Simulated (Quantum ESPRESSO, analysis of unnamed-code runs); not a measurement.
# LiCl (Fm-3m):V_Cl-V_Cl (F2 centre), the line between charges +1/0 (Quantum ESPRESSO)

How strongly does a change of charge (+1/0) at V_Cl-V_Cl (F2 centre) couple to the lattice of LiCl (Fm-3m)? Model: a cell of 64 host atoms with 2 Cl taken out.

Calculated with Quantum ESPRESSO 7.5; Quantum ESPRESSO plane-wave DFT, PBE, GBRV 1.5 PBE potentials; two charge states of a defect supercell and the line between their minima.

Most raw output is cut from this account.

### Step 1. The starting structure

The cell holds 62 atoms: 32 Li and 30 Cl. Cell: a = 10.297 Å, b = 10.297 Å, c = 10.297 Å, α = 90.0°, β = 90.0°, γ = 90.0°. It derives from LiCl. Nearest the centre at fractional (0.250, 0.375, 0.375): Li18 at 1.81 Å, Li11 at 1.82 Å, Li24 at 3.14 Å, Li55 at 3.15 Å, Li2 at 3.16 Å, Li32 at 3.16 Å, Cl20 at 3.17 Å, Cl44 at 3.17 Å. The cell carries charge +1.

The host's cell was relaxed beforehand at this level; the supercell's shortest repeat is 10.3 Å, and it is sampled at the zone centre.

### Step 2. Relaxation at charge +1

Each charge is relaxed from slightly displaced atoms, without symmetry and at a held total moment; a net charge is offset by a uniform background.

pw.in reads:

```
&CONTROL
  calculation = 'relax'
  prefix = 'pwscf'
  outdir = './tmp'
  pseudo_dir = './pseudo'
  tprnfor = .true.
  disk_io = 'low'
  nstep = 90
  forc_conv_thr = 0.00047
  etot_conv_thr = 0.0001
/
&SYSTEM
  ibrav = 0
  nat = 62
  ntyp = 2
  ecutwfc = 45
  ecutrho = 360
  nbnd = 161
  occupations = 'smearing'
  smearing = 'fd'
  degauss = 0.00073499
  nspin = 2
  starting_magnetization(1) = 0.1667
  starting_magnetization(2) = 0.0714
  tot_magnetization = 1
  tot_charge = 1
  nosym = .true.
/
&ELECTRONS
  conv_thr = 6d-08
  electron_maxstep = 100
  mixing_beta = 0.3
/
&IONS
  ion_dynamics = 'bfgs'
/
ATOMIC_SPECIES
Li     6.9400 li_pbe_v1.4.uspp.F.UPF
Cl    35.4500 cl_pbe_v1.4.uspp.F.UPF
CELL_PARAMETERS bohr
  19.4592724674    0.0000000000    0.0000000000
   0.0000000000   19.4592724674    0.0000000000
   0.0000000000    0.0000000000   19.4592724674
ATOMIC_POSITIONS bohr
Li     0.0081391644    0.0162776860   -0.0026027517
Li    -0.0196683890    4.8508512138    4.8997448187
Li     4.8358624085    0.0263123562    4.8663263352
Li     4.8440619803    4.8685448312   -0.0009672001
Cl    -0.0020125982   -0.0550303145    4.8673288507
Cl    -0.0389268435    4.8299871700   -0.0133126351
Cl     4.8510230656   -0.0131120829    0.0098370832
Li     0.0276970874    0.0279892441    9.7645703207
[... 50 atom lines left out ...]
Cl     9.6678039067    9.7335703856   14.6801403182
Cl     9.7375625960   14.5756888140    9.7339589700
Cl    14.6233233827    9.7229743172    9.6722081051
Cl    14.6126358876   14.5789111809   14.6321900514
K_POINTS gamma
```

Started as:

```bash
OMP_NUM_THREADS=1 mpirun -n 4 pw.x -in pw.in > pw.out
```

The job ended after 21 min (4 MPI ranks of Intel Xeon 6975P-C (Granite Rapids), shared host; peak memory 2.6 GiB).

Relaxation path:

| step | energy less that of the first step (eV) |
| --- | --- |
| 0 | 0.0000 |
| 1 | -0.0903 |
| 2 | -0.1798 |
| 3 | -0.2937 |
| 4 | -0.4240 |
| 5 | -0.5407 |
| 6 | -0.5781 |
| 7 | -0.5816 |
| 8 | -0.5863 |
| 9 | -0.5937 |
| 10 | -0.6036 |
| 11 | -0.6138 |
| 12 | -0.6175 |
| 13 | -0.6180 |
| 14 | -0.6186 |
| 15 | -0.6195 |
| 16 | -0.6205 |
| 17 | -0.6216 |
| 18 | -0.6223 |
| 19 | -0.6224 |
| 20 | -0.6226 |
| 21 | -0.6229 |

The atoms that moved most (Å):

| atom | dx | dy | dz | length |
| --- | --- | --- | --- | --- |
| Li3 | 0.017 | -0.220 | -0.017 | 0.221 |
| Li4 | 0.009 | -0.017 | -0.204 | 0.204 |
| Li27 | 0.016 | 0.196 | 0.020 | 0.198 |
| Li26 | -0.009 | 0.032 | 0.193 | 0.196 |
| Li24 | -0.162 | -0.024 | -0.035 | 0.168 |
| Li55 | 0.156 | -0.014 | -0.032 | 0.160 |
| Li32 | 0.132 | 0.046 | 0.009 | 0.140 |
| Li2 | -0.129 | 0.032 | 0.007 | 0.133 |

Levels next to the filling edge at the end (bands from 1, the run's own zero):

| spin | band | energy (eV) | filled by count |
| --- | --- | --- | --- |
| up | 149 | 1.021 | yes |
| up | 150 | 1.154 | yes |
| up | 151 | 1.156 | yes |
| up | 152 | 1.169 | yes |
| up | 153 | 5.392 | yes |
| up | 154 | 6.324 | no |
| up | 155 | 7.674 | no |
| up | 156 | 8.017 | no |
| up | 157 | 8.031 | no |
| up | 158 | 8.044 | no |
| down | 148 | 1.020 | yes |
| down | 149 | 1.026 | yes |
| down | 150 | 1.157 | yes |
| down | 151 | 1.159 | yes |
| down | 152 | 1.171 | yes |
| down | 153 | 6.160 | no |
| down | 154 | 6.842 | no |
| down | 155 | 7.757 | no |
| down | 156 | 8.024 | no |
| down | 157 | 8.036 | no |

From the first step to the last the energy fell by 0.623 eV, and the largest move was 0.22 Å (Li3).

### Step 3. Relaxation at charge 0

The state with one electron more starts from the ideal cell with other random displacements.

pw.in reads:

```
&CONTROL
  calculation = 'relax'
  prefix = 'pwscf'
  outdir = './tmp'
  pseudo_dir = './pseudo'
  tprnfor = .true.
  disk_io = 'low'
  nstep = 90
  forc_conv_thr = 0.00047
  etot_conv_thr = 0.0001
/
&SYSTEM
  ibrav = 0
  nat = 62
  ntyp = 2
  ecutwfc = 45
  ecutrho = 360
  nbnd = 161
  occupations = 'smearing'
  smearing = 'fd'
  degauss = 0.00073499
  nosym = .true.
/
&ELECTRONS
  conv_thr = 6d-08
  electron_maxstep = 100
  mixing_beta = 0.5
/
&IONS
  ion_dynamics = 'bfgs'
/
ATOMIC_SPECIES
Li     6.9400 li_pbe_v1.4.uspp.F.UPF
Cl    35.4500 cl_pbe_v1.4.uspp.F.UPF
CELL_PARAMETERS bohr
  19.4592724674    0.0000000000    0.0000000000
   0.0000000000   19.4592724674    0.0000000000
   0.0000000000    0.0000000000   19.4592724674
ATOMIC_POSITIONS bohr
Li     0.0412512186    0.0075654054    0.0001603527
Li    -0.0027028143    4.8771832480    4.8527431895
[... 8 atom lines left out ...]
Li     4.8623348168    4.8604765581    9.7123116729
[... 6 atom lines left out ...]
Li     4.8205116754    9.7192415127    4.8556638023
[... 1 atom line left out ...]
Cl     0.0182535368    9.7182340491    4.8750693962
[... 11 atom lines left out ...]
Li     9.7358848700    4.8741261141    4.9401656872
[... 18 atom lines left out ...]
Cl     9.6952470901    9.7065175569    4.8633536510
[... 10 atom lines left out ...]
Cl    14.5969320558   14.5918613120   14.5769708163
K_POINTS gamma
```

It took 11 min on 4 MPI ranks; peak memory 2.5 GiB; 43 min of CPU time.

Step by step:

| step | energy less that of the first step (eV) |
| --- | --- |
| 0 | 0.0000 |
| 1 | -0.0096 |
| 2 | -0.0195 |
| 3 | -0.0334 |
| 4 | -0.0515 |
| 5 | -0.0730 |
| 6 | -0.0922 |
| 7 | -0.0981 |
| 8 | -0.1015 |
| 9 | -0.1064 |
| 10 | -0.1144 |
| 11 | -0.1244 |
| 12 | -0.1295 |
| 13 | -0.1303 |
| 14 | -0.1312 |
| 15 | -0.1322 |
| 16 | -0.1330 |
| 17 | -0.1338 |
| 18 | -0.1346 |
| 19 | -0.1348 |
| 20 | -0.1349 |
| 21 | -0.1351 |

The atoms that moved most (Å):

| atom | dx | dy | dz | length |
| --- | --- | --- | --- | --- |
| Li27 | -0.026 | 0.128 | -0.032 | 0.135 |
| Li26 | -0.008 | 0.002 | 0.126 | 0.127 |
| Li24 | 0.016 | -0.082 | -0.092 | 0.124 |
| Li4 | 0.009 | 0.014 | -0.121 | 0.122 |
| Cl51 | 0.095 | 0.043 | -0.026 | 0.108 |
| Li55 | -0.006 | -0.077 | -0.073 | 0.106 |
| Li3 | 0.007 | -0.096 | 0.045 | 0.106 |
| Cl20 | -0.086 | 0.036 | -0.037 | 0.101 |

Levels next to the filling edge at the end (bands from 1, the run's own zero):

| spin | band | energy (eV) | filled by count |
| --- | --- | --- | --- |
| both | 149 | 0.966 | yes |
| both | 150 | 1.134 | yes |
| both | 151 | 1.154 | yes |
| both | 152 | 1.156 | yes |
| both | 153 | 5.500 | yes |
| both | 154 | 6.325 | no |
| both | 155 | 7.640 | no |
| both | 156 | 8.004 | no |
| both | 157 | 8.008 | no |
| both | 158 | 8.038 | no |

From the first step to the last the energy fell by 0.135 eV, and the largest move was 0.13 Å (Li27).

### Step 4. Single points along the line

The straight line between the two minima reduces the change of structure to one coordinate; points past both ends test how harmonic the wells are.

R(λ) = R₀ + λ (R₁ − R₀), centre of mass held: λ = 0 is the minimum of charge 0, λ = 1 that of charge +1. One of the runs, charge +1 at λ = 0:

pw.in reads:

```
&CONTROL
  calculation = 'scf'
  prefix = 'pwscf'
  outdir = './tmp'
  pseudo_dir = './pseudo'
  tprnfor = .true.
  disk_io = 'low'
/
&SYSTEM
  ibrav = 0
  nat = 62
  ntyp = 2
  ecutwfc = 45
  ecutrho = 360
  nbnd = 161
  occupations = 'smearing'
  smearing = 'fd'
  degauss = 0.00073499
  nspin = 2
  starting_magnetization(1) = 0.1667
  starting_magnetization(2) = 0.0714
  tot_magnetization = 1
  tot_charge = 1
  nosym = .true.
/
&ELECTRONS
  conv_thr = 6d-08
  electron_maxstep = 100
  mixing_beta = 0.3
  startingpot = 'file'
  startingwfc = 'file'
/
ATOMIC_SPECIES
Li     6.9400 li_pbe_v1.4.uspp.F.UPF
Cl    35.4500 cl_pbe_v1.4.uspp.F.UPF
CELL_PARAMETERS bohr
  19.4592724674    0.0000000000    0.0000000000
   0.0000000000   19.4592724674    0.0000000000
   0.0000000000    0.0000000000   19.4592724674
ATOMIC_POSITIONS bohr
Li     0.0171256303    0.0294303029    0.0245607056
Li     0.0278860599    4.9951907790    4.9887609989
[... 8 atom lines left out ...]
Li     4.8634826347    4.9671982048    9.5934222413
[... 6 atom lines left out ...]
Li     4.8619013318    9.5949571369    4.9648370389
[... 5 atom lines left out ...]
Li    -0.0088096563    9.6008344233    9.5942934592
[... 7 atom lines left out ...]
Li     9.6883919060    4.9995679185    4.9954528214
[... 22 atom lines left out ...]
Li     9.7382942024    9.6013725211    9.5979556171
[... 6 atom lines left out ...]
Cl    14.5981011794   14.5820330374   14.5758563417
K_POINTS gamma
```

Wall time 75 s (4 MPI ranks); peak memory 2.3 GiB.

Energies over each state's relaxed minimum (eV):

| λ | Q (amu½ Å) | charge +1 | charge 0 |
| --- | --- | --- | --- |
| -0.4 | -0.810 | 0.8226 | 0.0571 |
| 0 | 0.000 | 0.4124 | 0.0000 |
| 0.5 | 1.013 | 0.0997 | 0.0811 |
| 1 | 2.026 | 0.0000 | 0.3150 |
| 1.4 | 2.837 | 0.0690 | 0.6031 |

The 8 points took 8.1 min together.

### Step 5. Configuration-coordinate diagram

Each curve is fitted by a parabola E = ½ Ω² Q² through its minimum; S = relaxation energy / ħΩ.

ΔQ = 2.026 amu½ Å, ΔR = 0.559 Å, modal mass 13.1 amu.

| state | ħΩ (meV) | relaxation energy (eV) | S | largest miss (meV) |
| --- | --- | --- | --- | --- |
| charge +1 | 29.2 | 0.412 | 14.14 | 5.6 |
| charge 0 | 25.1 | 0.315 | 12.54 | 7.6 |

### Step 6. Outcome

| Item | Value |
| --- | --- |
| ΔQ | 2.03 amu½ Å |
| relaxation energy of charge plus 1 | 0.41 eV |
| relaxation energy of charge 0 | 0.31 eV |
| Huang–Rhys factor of charge 0 | 12.5 |

The change of charge moves the atoms by ΔQ = 2.03 amu½ Å, and the cell's lattice takes up 0.41 eV (charge +1) and 0.31 eV (charge 0). From the minimum of charge 0 to that of charge +1 the largest moves are 0.15 to 0.21 Å, by 6 Li atoms, 1.7 to 3.1 Å from the defect's centre. These are differences at fixed charge from uncorrected cell energies; ions beyond the cell can't answer, so in an ionic host they are too small. No level is placed here, since that needs the host's edges and a correction. The runs told in this session's steps took 40 min of wall time together, on 4 MPI ranks. Limits: one start from small random displacements, which can miss a deeper distorted minimum; one cell of 62 atoms at the zone centre, images 10.3 Å apart; that one point can miss the host's band edges, so a level near an edge may be bound by the sampling alone; PBE makes the gap too small and tends to spread out bound carriers.

[Logs are printed without paths, hosts, clocks, repeated set-up lines and the standing remarks that a program may print on its own settings, such as how far it seeks lower states.]

[Hosts, paths, dates, database ids (printed as entryN), source tags and the programs' standing remarks are cut or masked in the printed files.]
